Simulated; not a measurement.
Records of electronic-structure calculations.

### 2H-MoSTe monolayer in a perpendicular field

The cell holds 3 atoms: 1 Te, 1 Mo and 1 S. Cell: a = 3.327 Å, b = 3.327 Å, c = 21.390 Å, α = 90.0°, β = 90.0°, γ = 120.0°. Vacuum lies along c.

```
Te Mo S
1.0
     3.32719    0.00000    0.00000
    -1.66359    2.88143    0.00000
     0.00000    0.00000   21.38978
Te Mo S
1 1 1
Cartesian
  0.0000 1.9210 9.0000
  0.0000 0.0000 10.9107
  0.0000 1.9210 12.3898
```

```yaml
method: plane-wave DFT, PBE-D3(BJ), built-in PAW (set soft_1); PAW set soft_1 (and 1 further level or step)
program: unnamed code
settings_of_one_run: cutoff 420 eV, 18×18×1 k-mesh, smearing width 0.02585 eV, 1 layers, stack 2H-MoSTe monolayer, PAW set soft 1
cost: 4 runs, 2.8 min in all on 2 threads of Arm Neoverse N1, shared host (the runs of this entry)
notes: The program’s warnings: xc potential rough in thin density. Semilocal functionals give gaps that are too small, and excitons are not included. Spin-orbit coupling is left out, which matters for the bands of elements this heavy.
gap_without_field: 1.15 eV
ionisation_energy_upper_face: 5.91 eV
electron_affinity_upper_face: 4.76 eV
step_between_the_vacuum_levels: 1.49 eV
equivalent_conductor_thickness_atoms_held: 5.73 Å
```

The induced dipole equals that of a perfect conductor 5.73 Å thick, while the outer atoms lie 3.39 Å apart; an out-of-plane ε follows only once a thickness t is chosen, by 1 − 1/ε = 5.73 Å / t. The two faces differ: the vacuum level above lies 1.49 eV higher than the one below.

[Logs are printed without paths, hosts, clocks, repeated set-up lines and the standing remarks that a program may print on its own settings, such as how far it seeks lower states.]

[Hosts, paths, dates, database ids (printed as entryN), source tags and the programs' standing remarks are cut or masked in the printed files.]

[Maps of the electrostatic potential energy from the program leave out the sawtooth potential of an applied field or a dipole correction, so their vacuum need not be flat; planar profiles and work functions include it.]
